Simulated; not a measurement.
**Simulated STM of Cr monolayer on Ir(100), started antiferromagnetic**

What would an STM show on Cr monolayer on Ir(100), started antiferromagnetic at several biases?

Main program and level: unnamed code; plane-wave DFT, PBE, built-in PAW, in the first sound run; inputs show where later runs differ.

### 1. Starting point

The cell holds 10 atoms: 8 Ir and 2 Cr. Cell: a = 3.840 Å, b = 3.840 Å, c = 24.664 Å, α = 90.0°, β = 90.0°, γ = 90.0°. Vacuum lies along c.

### 2. Relaxing the slab

The structure is relaxed first, because levels and dipoles at a surface follow the positions of the outer atoms.

File input.yaml:

```yaml
crystal:
  lattice:
    - [3.84, 0.0, 0.0]
    - [0.0, 3.84, 0.0]
    - [0.0, 0.0, 24.6636595745]
  atoms:
    - { symbol: Ir, position: [0.0, 0.0, 0.3446366089] }
    - { symbol: Ir, position: [0.5, 0.5, 0.3446366089] }
    - { symbol: Ir, position: [0.0, 0.5, 0.4224839371] }
    - { symbol: Ir, position: [0.5, 0.0, 0.4224839371] }
    - { symbol: Ir, position: [0.0, 0.0, 0.5003312652] }
    - { symbol: Ir, position: [0.5, 0.5, 0.5003312652] }
    - { symbol: Ir, position: [0.0, 0.5, 0.5781785934] }
    - { symbol: Ir, position: [0.5, 0.0, 0.5781785934] }
    - { symbol: Cr, position: [0.0, 0.0, 0.6553633911], spin: 3.0 }
    - { symbol: Cr, position: [0.5, 0.5, 0.6553633911], spin: -3.0 }
magnetization:
  spin_polarized: true
kpoints:
  mp_grid: { grid: [7, 7, 1] }
hamiltonian:
  xc: pbe
scf:
  occupations: { method: fermi_dirac, width: 0.1 }
  convergence: { dr2_threshold: 1.0e-08 }
efield:
  axis: 3
  dipole_correction: true
  ramp_position: 0.97
  ramp_width: 0.06
relax:
  f_tol: 0.015
  max_steps: 90
  constraints: [{ sites: [0, 1, 2, 3] }]
output:
  write_potential: true
  write_density: true
  volumetric_format: npy
```

Command:

```sh
dft run input.yaml --threads 4 --pin off --max-ram 12288MiB --backend cpu --events-out ev --progress --plain --runs-dir out
```

Numbers of over 12 decimals in the logs are rounded to 6 here.

Output:

```text
Engine: dft, x86_64-unknown-linux-gnu
Pseudopotentials: kind: paw
Pseudopotential: Ir, paw, valence charge 17, recommended cutoff 420 eV (normal), Ir.paw
Pseudopotential: Cr, paw, valence charge 14, recommended cutoff 420 eV (normal), Cr.paw
Functional definition: PBE
  parameter kappa = 0.804
  parameter beta = 0.066725
  exchange = pbe_x(kappa = kappa, mu = beta*pi^2/3)
  correlation = pbe_c(beta = beta)
Crystal: 10 atoms, lattice volume = 363.680 Å³
Basis set: ecut = 420 eV, 7139 PW (Γ), exchange–correlation on 54×54×360 points (8 copies of the dense FFT grid, shifted against one another)
Bands: 102, of which v1, the nominal top of the filled ones, is band 82 counted from 1 (81 counted from 0)
Symmetry: 8 space group operations
k-points: 10 of 49
Non-local potential: Ir, projectors of the file, l = 0: 3, l = 1: 2, l = 2: 2, l = 3: 1
Non-local potential: Cr, projectors of the file, l = 0: 3, l = 1: 2, l = 2: 3, l = 3: 1
PAW form: soft (Blöchl's): semilocal exchange-correlation on the pseudo side does not see the compensation charge
PAW one-centre angular grid: Ir, 590 points (default); XC on 64 Gauss nodes
PAW one-centre angular grid: Cr, 590 points (default); XC on 64 Gauss nodes
Initial density: superposition of atomic densities (neutral atoms: chi_scale 0, normalization atom)
Starting moments: Σ|m| = 6 μB on 2 of 10 sites
Initial wavefunctions: pseudopotential atomic-orbital guess
Functional: x = pbe(κ = 0.804, μ = 0.219515), c = pbe(β = 0.066725)
SCF iter   1: F=—  HF=-102235.938529 eV  |F-HF|=—  |Δ(HF+E_count)|=         —  Δρ=3.14e-2 (↑3.14e-2 ↓3.14e-2)  dr2=4.13e1  dr2_m=1.15e-1  M=0.001 μB ∫|m|=5.319 μB  β_m=0.30  ethr=3.10e-3  p=-0.000 e·Å  D=-6.28e-7 V/Å  ΔV_dip=0.00 eV  dr2_dipole=7.83e0  V_vac-E_F(+/−)=6.54/6.54 eV  ⟨swp⟩=7.6  Hψ=8693  notcnv=0  defer=18
Mixer restart at iter 1: flushing history
efield: sawtooth ramp at fractional position 0.9700 (set: `efield.ramp_position`, or a place that a band, a saddle search or an elastic batch's reference lends), width 0.0600; the density the first Hamiltonian is built on has a dipole p = -0.000 e·Å; the dipole correction subtracts the counter field D = -6.28e-7 V/Å, which shifts the + side's vacuum level by +0.00 eV against the − side's; the planar-averaged density in the ramp window peaks in size at 3.9e-6 e/Å³
preconditioner: auto → LDOS  [metal: Δε(μ)=0.039 eV  Ē_g=6.258 eV  σ=0.100 eV  W_gap=0.10  n_scr=90 (ndim 8)  ℏωp=17.8 eV  f_vac=0.545  D(μ)=11.73/eV (n_scr^D=90)]
spin=Collinear: LDOS preconditioning applied to the charge; magnetization (m = ρ↑ − ρ↓) channel mixes plain (no charge-response kernel on spin).
SCF iter   2: F=—  HF=-102233.436012 eV  |F-HF|=—  |Δ(HF+E_count)|=    2.50e0  Δρ=1.76e-2 (↑1.75e-2 ↓1.76e-2)  dr2=1.83e1  dr2_m=3.01e-2  M=0.000 μB ∫|m|=5.634 μB  β_m=0.44  ethr=3.10e-3  p=0.019 e·Å  D=9.34e-3 V/Å  ΔV_dip=-0.23 eV  dr2_dipole=4.50e0  V_vac-E_F(+/−)=5.95/6.18 eV  ⟨swp⟩=2.2  Hψ=3535  notcnv=0  defer=50
density mixer auto → msr1: a metal under ldos (density of states about μ 2.33 of a free-electron gas's, 90 screened modes)
SCF iter   3: F=—  HF=-102232.779885 eV  |F-HF|=—  |Δ(HF+E_count)|=   6.56e-1  Δρ=5.72e-3 (↑5.72e-3 ↓5.71e-3)  dr2=3.93e-1  dr2_m=6.97e-2  M=0.002 μB ∫|m|=6.067 μB  β_m=0.48  ethr=3.10e-3  p=0.079 e·Å  D=3.93e-2 V/Å  ΔV_dip=-0.97 eV  dr2_dipole=5.40e-2  V_vac-E_F(+/−)=4.82/5.79 eV  ⟨swp⟩=2.5  Hψ=2845  notcnv=0  defer=50
SCF iter   4: F=—  HF=-102232.857572 eV  |F-HF|=—  |Δ(HF+E_count)|=   7.77e-2  Δρ=3.87e-3 (↑3.84e-3 ↓3.87e-3)  dr2=2.14e-2  dr2_m=4.49e-2  M=0.002 μB ∫|m|=6.274 μB  β_m=0.73  ethr=2.40e-4  p=0.085 e·Å  D=4.24e-2 V/Å  ΔV_dip=-1.05 eV  dr2_dipole=5.25e-3  V_vac-E_F(+/−)=4.60/5.65 eV  ⟨swp⟩=2.6  Hψ=3613  notcnv=0  defer=40
SCF iter   5: F=—  HF=-102232.935713 eV  |F-HF|=—  |Δ(HF+E_count)|=         —  Δρ=5.06e-3 (↑5.06e-3 ↓5.05e-3)  dr2=3.32e-2  dr2_m=8.07e-2  M=0.001 μB ∫|m|=6.804 μB  β_m=0.73  ethr=1.30e-5  p=0.080 e·Å  D=3.97e-2 V/Å  ΔV_dip=-0.98 eV  dr2_dipole=2.38e-3  V_vac-E_F(+/−)=4.57/5.55 eV  ⟨swp⟩=2.5  Hψ=4067  notcnv=0  defer=40
SCF iter   6: F=—  HF=-102232.919468 eV  |F-HF|=—  |Δ(HF+E_count)|=   1.62e-2  Δρ=1.03e-3 (↑1.00e-3 ↓1.03e-3)  dr2=5.57e-3  dr2_m=1.99e-3  M=-0.000 μB ∫|m|=6.827 μB  β_m=0.68  ethr=1.30e-5  p=0.080 e·Å  D=3.96e-2 V/Å  ΔV_dip=-0.98 eV  dr2_dipole=1.65e-4  V_vac-E_F(+/−)=4.51/5.49 eV  ⟨swp⟩=2.2  Hψ=3882  notcnv=0  defer=40
SCF iter   7: F=—  HF=-102232.919296 eV  |F-HF|=—  |Δ(HF+E_count)|=   1.72e-4  Δρ=4.43e-4 (↑4.28e-4 ↓4.43e-4)  dr2=2.55e-3  dr2_m=3.64e-4  M=-0.001 μB ∫|m|=6.855 μB  β_m=0.67  ethr=3.39e-6  p=0.082 e·Å  D=4.06e-2 V/Å  ΔV_dip=-1.00 eV  dr2_dipole=1.88e-4  V_vac-E_F(+/−)=4.52/5.52 eV  ⟨swp⟩=3.0  Hψ=4044  notcnv=0  defer=40
SCF iter   8: F=—  HF=-102232.919592 eV  |F-HF|=—  |Δ(HF+E_count)|=   2.96e-4  Δρ=1.24e-4 (↑1.23e-4 ↓1.24e-4)  dr2=4.27e-4  dr2_m=2.57e-5  M=-0.000 μB ∫|m|=6.848 μB  β_m=0.63  ethr=1.55e-6  p=0.083 e·Å  D=4.15e-2 V/Å  ΔV_dip=-1.02 eV  dr2_dipole=6.36e-5  V_vac-E_F(+/−)=4.50/5.52 eV  ⟨swp⟩=2.4  Hψ=2905  notcnv=0  defer=40
SCF iter   9: F=—  HF=-102232.919617 eV  |F-HF|=—  |Δ(HF+E_count)|=   2.44e-5  Δρ=7.93e-5 (↑7.93e-5 ↓7.80e-5)  dr2=9.63e-5  dr2_m=1.61e-5  M=-0.000 μB ∫|m|=6.852 μB  β_m=0.58  ethr=2.60e-7  p=0.085 e·Å  D=4.21e-2 V/Å  ΔV_dip=-1.04 eV  dr2_dipole=2.91e-5  V_vac-E_F(+/−)=4.49/5.53 eV  ⟨swp⟩=2.1  Hψ=3018  notcnv=0  defer=40
SCF iter  10: F=—  HF=-102232.919610 eV  |F-HF|=—  |Δ(HF+E_count)|=   6.33e-6  Δρ=2.38e-5 (↑2.38e-5 ↓2.33e-5)  dr2=9.88e-6  dr2_m=1.24e-6  M=-0.000 μB ∫|m|=6.853 μB  β_m=0.64  ethr=5.87e-8  p=0.085 e·Å  D=4.24e-2 V/Å  ΔV_dip=-1.05 eV  dr2_dipole=3.44e-6  V_vac-E_F(+/−)=4.48/5.53 eV  ⟨swp⟩=2.0  Hψ=2883  notcnv=0  defer=40
SCF iter  11: F=—  HF=-102232.919611 eV  |F-HF|=—  |Δ(HF+E_count)|=   1.02e-6  Δρ=1.00e-5 (↑1.00e-5 ↓9.67e-6)  dr2=2.62e-6  dr2_m=1.89e-7  M=-0.000 μB ∫|m|=6.854 μB  β_m=0.59  ethr=6.02e-9  p=0.085 e·Å  D=4.25e-2 V/Å  ΔV_dip=-1.05 eV  dr2_dipole=9.68e-7  V_vac-E_F(+/−)=4.48/5.53 eV  ⟨swp⟩=2.3  Hψ=3047  notcnv=0  defer=40
SCF iter  12: F=—  HF=-102232.919611 eV  |F-HF|=—  |Δ(HF+E_count)|=   1.89e-7  Δρ=5.82e-6 (↑5.82e-6 ↓5.81e-6)  dr2=2.82e-7  dr2_m=8.01e-8  M=-0.000 μB ∫|m|=6.855 μB  β_m=0.59  ethr=1.60e-9  p=0.086 e·Å  D=4.26e-2 V/Å  ΔV_dip=-1.05 eV  dr2_dipole=4.84e-9  V_vac-E_F(+/−)=4.48/5.53 eV  ⟨swp⟩=2.1  Hψ=3004  notcnv=0  defer=40
[...]
density mixer auto → msr1: a metal under ldos (density of states about μ 2.30 of a free-electron gas's, 90 screened modes)
SCF iter   3: F=—  HF=-102233.021217 eV  |F-HF|=—  |Δ(HF+E_count)|=   6.35e-4  Δρ=2.31e-4 (↑2.31e-4 ↓2.31e-4)  dr2=3.19e-4  dr2_m=1.40e-4  M=0.000 μB ∫|m|=6.364 μB  β_m=0.60  ethr=4.22e-6  p=0.087 e·Å  D=4.32e-2 V/Å  ΔV_dip=-1.06 eV  dr2_dipole=3.01e-5  V_vac-E_F(+/−)=4.44/5.50 eV  ⟨swp⟩=2.0  Hψ=3121  notcnv=0  defer=44
SCF iter   4: F=—  HF=-102233.021271 eV  |F-HF|=—  |Δ(HF+E_count)|=   5.45e-5  Δρ=3.54e-5 (↑3.54e-5 ↓3.54e-5)  dr2=2.75e-5  dr2_m=1.36e-6  M=0.000 μB ∫|m|=6.361 μB  β_m=0.58  ethr=1.94e-7  p=0.087 e·Å  D=4.31e-2 V/Å  ΔV_dip=-1.06 eV  dr2_dipole=8.22e-6  V_vac-E_F(+/−)=4.44/5.50 eV  ⟨swp⟩=2.7  Hψ=3701  notcnv=0  defer=44
SCF iter   5: F=—  HF=-102233.021276 eV  |F-HF|=—  |Δ(HF+E_count)|=   5.32e-6  Δρ=3.46e-5 (↑3.45e-5 ↓3.46e-5)  dr2=1.37e-5  dr2_m=3.21e-6  M=0.000 μB ∫|m|=6.363 μB  β_m=0.53  ethr=1.68e-8  p=0.087 e·Å  D=4.32e-2 V/Å  ΔV_dip=-1.06 eV  dr2_dipole=5.44e-6  V_vac-E_F(+/−)=4.44/5.50 eV  ⟨swp⟩=2.8  Hψ=3414  notcnv=0  defer=44
SCF iter   6: F=—  HF=-102233.021279 eV  |F-HF|=—  |Δ(HF+E_count)|=   2.44e-6  Δρ=9.03e-6 (↑9.03e-6 ↓9.00e-6)  dr2=8.69e-7  dr2_m=2.30e-7  M=0.000 μB ∫|m|=6.363 μB  β_m=0.63  ethr=8.36e-9  p=0.087 e·Å  D=4.32e-2 V/Å  ΔV_dip=-1.07 eV  dr2_dipole=3.56e-7  V_vac-E_F(+/−)=4.44/5.50 eV  ⟨swp⟩=2.1  Hψ=2615  notcnv=0  defer=44
SCF iter   7: F=—  HF=-102233.021279 eV  |F-HF|=—  |Δ(HF+E_count)|=   5.41e-7  Δρ=4.76e-6 (↑4.76e-6 ↓4.76e-6)  dr2=1.09e-7  dr2_m=6.87e-8  M=0.000 μB ∫|m|=6.363 μB  β_m=0.69  ethr=5.30e-10  p=0.087 e·Å  D=4.32e-2 V/Å  ΔV_dip=-1.07 eV  dr2_dipole=1.37e-8  V_vac-E_F(+/−)=4.44/5.50 eV  ⟨swp⟩=2.4  Hψ=3426  notcnv=0  defer=44
SCF iter   8: F=—  HF=-102233.021279 eV  |F-HF|=—  |Δ(HF+E_count)|=   6.05e-8  Δρ=1.56e-6 (↑1.55e-6 ↓1.56e-6)  dr2=2.58e-8  dr2_m=5.22e-9  M=0.000 μB ∫|m|=6.363 μB  β_m=0.64  ethr=6.64e-11  p=0.087 e·Å  D=4.32e-2 V/Å  ΔV_dip=-1.07 eV  dr2_dipole=7.57e-10  V_vac-E_F(+/−)=4.44/5.50 eV  ⟨swp⟩=3.0  Hψ=3955  notcnv=0  defer=44
SCF iter   9: F=—  HF=-102233.021279 eV  |F-HF|=—  |Δ(HF+E_count)|=   2.18e-8  Δρ=1.05e-6 (↑1.05e-6 ↓1.05e-6)  dr2=1.10e-8  dr2_m=3.08e-9  M=0.000 μB ∫|m|=6.363 μB  β_m=0.65  ethr=1.58e-11  p=0.087 e·Å  D=4.32e-2 V/Å  ΔV_dip=-1.07 eV  dr2_dipole=4.86e-9  V_vac-E_F(+/−)=4.44/5.50 eV  ⟨swp⟩=2.4  Hψ=3129  notcnv=0  defer=44
SCF iter  10: F=-102233.021279 eV  HF=-102233.021279 eV  |F-HF|=4.07e-10  |Δ(HF+E_count)|=   3.23e-9  Δρ=2.32e-7 (↑2.32e-7 ↓2.27e-7)  dr2=2.21e-9  dr2_m=6.32e-11  M=0.000 μB ∫|m|=6.363 μB  ethr=6.10e-12  p=0.087 e·Å  D=4.32e-2 V/Å  ΔV_dip=-1.07 eV  dr2_dipole=1.01e-9  V_vac-E_F(+/−)=4.44/5.50 eV  ⟨swp⟩=6.8  Hψ=12423  notcnv=0
SCF 4 converged in 10 iterations: F = -102233.021279 eV  dr2 = 2.21e-9
  greatest PAW one-centre occupation: 1.000 electrons in one spin orbital (limit 2), on the Ir atom at site 3 (counted from 0), in its partial waves of l = 0
relax step   4: F+E_penalty+E_count = -102233.02127944 eV  Δ(F+E_penalty+E_count) = -5.534e-3 eV  max|allowed force component| = 9.107e-3 eV/Å  Δτ_max = 0.0266 Å  (10 SCF iters, accepted)
NSCF: frozen V_eff on 10 k-points
the band table was solved once a step of the walk had ended and its energy, with any forces and stress, was formed, with the checks that follow a solve (10421 applications of the Hamiltonian). They found nothing against the state; the energy, forces and stress were not computed again (output.eigenvalues in the input reference)
WARN: The output density's exchange-correlation potential varies sharply where the density is thin. Do not read a vacuum level from v_tot or v_xc, or from such a field of the output density. On a cell that repeats whose density bears no net charge and no dipole along the vacuum's axis use v_es (v_loc + v_h of the components); under efield.dipole_correction with no amplitude use v_es + v_field, which holds any externa [...]
SCF converged after 10 iterations
Magnetization: 0.0000 μB (82.0000 up, 82.0000 down)
Absolute magnetization: 6.3849 μB (∫|ρ↑−ρ↓|, with the PAW one-centre terms)
Spin contamination: 2.8221 ħ² per cell (⟨S²⟩ above its minimum at these occupations)
Per-site moments (μB) at R_I (Å): [(-0.034684, 1.120057), (0.034684, 1.120057), (5.603887472885669e-9, 1.120057), (5.6038870137974144e-9, 1.120057), (0.060486, 1.120057), (-0.060486, 1.120057), (1.011874832857239e-8, 1.076975), (1.0118748102028108e-8, 1.076975), (2.681939, 1.076975), (-2.681939, 1.076975)]
Free energy (F): -102233.021279 eV
Harris-Foulkes:  -102233.021279 eV  (|F-HF|=4.07e-10)
Internal energy: -102232.655278 eV  (E = F + TS)
E sigma→0 (E₀):  -102232.838278 eV
Entropy (-TS):   -0.366002 eV (-36.600 meV/atom)
Fermi energy:    6.196920 eV
Dipole field:    D = 0.043241 V/Å  (p = 0.086907 e·Å, saw-weighted, corrected)
Work function:   Φ+ = 4.4362 eV   Φ− = 5.5027 eV
Levels:          The Fermi level and band energies are counted from a zero that moves with the ramp; work functions are not
--- Per-component energies (eV) ---
  E_band       = -3914.035839
  E_kinetic    = 5658.097760
  E_local      = -274785.454628  (includes V_loc(G=0)·N_el)
  E_nonlocal   = 749.187107
  E_hartree    = 134775.561129
  E_xc         = -2414.078591
  E_vxc        = -2744.632461  (∫ρ·V_xc dr)
  E_paw        = -76183.640835  (= ΣΔE_a)
  E_vpaw       = -2343.245996  (= ΣTr[D̂ρ^β])
  E_aug_tail   = 0.001188  (compensation charges beyond the density's cutoff)
  E_efield     = 0.001879  (sawtooth field / dipole correction)
  E_vefield    = 0.897740  (∫n·V_field dr)
  E_ewald      = 109967.669713
  E_smearing   = -0.366002  (= −TS)
  E_closure    = -0.000000  (closes the sum)
  Σ components = -102233.021279   (vs F -102233.021279, Δ=0.00e0)
--- Forces (eV/Å), atoms counted from 1 ---
  atom   1  Ir     0.00000000     0.00000000     0.60254012
  atom   2  Ir     0.00000000     0.00000000     0.60254014
  atom   3  Ir    -0.00000000     0.00000000    -0.60753599
  atom   4  Ir    -0.00000000     0.00000000    -0.60753599
  atom   5  Ir     0.00000000     0.00000000     0.00910699
  atom   6  Ir     0.00000000     0.00000000     0.00910719
  atom   7  Ir    -0.00000000     0.00000000    -0.00400184
  atom   8  Ir    -0.00000000    -0.00000000    -0.00400184
  atom   9  Cr    -0.00000000     0.00000000    -0.00011430
  atom  10  Cr    -0.00000000    -0.00000000    -0.00011468
  max |Σ_I F_I| component: 1.02e-5 eV/Å
--- Band table (eV; the first three rows and the last of 20) ---
  k-point 0 ↑: bands = [... 78 lower, 6.6107, 6.6107, 6.6361, 6.7641, 6.9690, 7.1903, 7.1903, 7.1972, ... 16 higher]
  k-point 1 ↑: bands = [... 78 lower, 6.3663, 6.4450, 6.5197, 6.5741, 6.7325, 6.7947, 6.9964, 7.2070, ... 16 higher]
  k-point 2 ↑: bands = [... 78 lower, 5.7695, 5.8251, 6.0510, 6.1506, 6.2376, 6.3108, 6.3600, 6.4942, ... 16 higher]
  k-point 9 ↓: bands = [... 78 lower, 5.7443, 5.8770, 5.8831, 6.0464, 6.5302, 6.5935, 6.7580, 6.8653, ... 16 higher]
--- Relaxed structure (4 steps of the walk, 4 accepted, 0 SCFs on fresh bases) ---
  F+E_penalty+E_count = -102233.02127944 eV   max|allowed force component| = 9.107e-3 eV/Å
  atoms:
    - { symbol: Ir, position: [0.0, 0.0, 0.344637] }
    - { symbol: Ir, position: [0.5, 0.5, 0.344637] }
    - { symbol: Ir, position: [0.0, 0.5, 0.422484] }
    - { symbol: Ir, position: [0.5, 0.0, 0.422484] }
    - { symbol: Ir, position: [2.412453435843012e-19, 0.0, 0.500525] }
    - { symbol: Ir, position: [0.5, 0.5, 0.500525] }
    - { symbol: Ir, position: [4.150145082804876e-18, 0.5, 0.581504] }
    - { symbol: Ir, position: [0.5, 0.0, 0.581504] }
    - { symbol: Cr, position: [-2.652156393135226e-18, 0, 0.653238] }
    - { symbol: Cr, position: [0.5, 0.5, 0.653238] }
```

Wall time 71 s (4 threads of Intel Xeon Platinum 8375C at 2.90GHz (Ice Lake), shared host); peak memory 1.4 GiB.

Step by step:

```tsv
step	energy less that of the first step (eV)	largest force component (eV/Å)
1	0.0000	0.9158
2	-0.0655	0.2190
3	-0.0961	0.2213
4	-0.1017	0.0091
```

The run keeps the 8 symmetry operations that it works with, so distortions that break them were not tested.

The atoms that moved most (Å):

```tsv
atom	dx	dy	dz	length
Ir7	0.000	0.000	0.082	0.082
Ir8	0.000	0.000	0.082	0.082
Cr9	0.000	0.000	-0.052	0.052
Cr10	0.000	0.000	-0.052	0.052
```

The relaxed structure:

```cif
data_structure
_symmetry_space_group_name_H-M 'P 1'
_symmetry_Int_Tables_number 1
_cell_length_a 3.8400
_cell_length_b 3.8400
_cell_length_c 24.6637
_cell_angle_alpha 90.000
_cell_angle_beta 90.000
_cell_angle_gamma 90.000
_cell_volume 363.68
loop_
_atom_site_label
_atom_site_type_symbol
_atom_site_fract_x
_atom_site_fract_y
_atom_site_fract_z
_atom_site_occupancy
Ir1 Ir 0.00000 0.00000 0.34464 1
Ir2 Ir 0.50000 0.50000 0.34464 1
Ir3 Ir 0.00000 0.50000 0.42248 1
Ir4 Ir 0.50000 0.00000 0.42248 1
Ir5 Ir 0.00000 0.00000 0.50052 1
Ir6 Ir 0.50000 0.50000 0.50052 1
Ir7 Ir 0.00000 0.50000 0.58150 1
Ir8 Ir 0.50000 0.00000 0.58150 1
Cr9 Cr 0.00000 0.00000 0.65324 1
Cr10 Cr 0.50000 0.50000 0.65324 1
```

This step gave:

```yaml
energy_at_zero_smearing: -102232.8383 eV
work_function_upper_face: 4.436 eV
work_function_lower_face: 5.503 eV
dipole_along_the_normal: 0.08691 e·Å
step_between_the_vacuum_levels: -1.066 eV
```

Site moment by atom:

```tsv
atom	site moment (μB)
Ir1	-0.03
Ir2	0.03
Ir3	0.00
Ir4	0.00
Ir5	0.06
Ir6	-0.06
Ir7	0.00
Ir8	0.00
Cr9	2.68
Cr10	-2.68
```

The relaxation took 4 steps and lowered the energy by 0.10 eV; the largest force on the free atoms ends at 0.0091 eV/Å.

The work function of the upper face is 4.44 eV.

[end of part 1 of 5]

[Logs are printed without paths, hosts, clocks, repeated set-up lines and the standing remarks that a program may print on its own settings, such as how far it seeks lower states.]

[Hosts, paths, dates, database ids (printed as entryN), source tags and the programs' standing remarks are cut or masked in the printed files.]
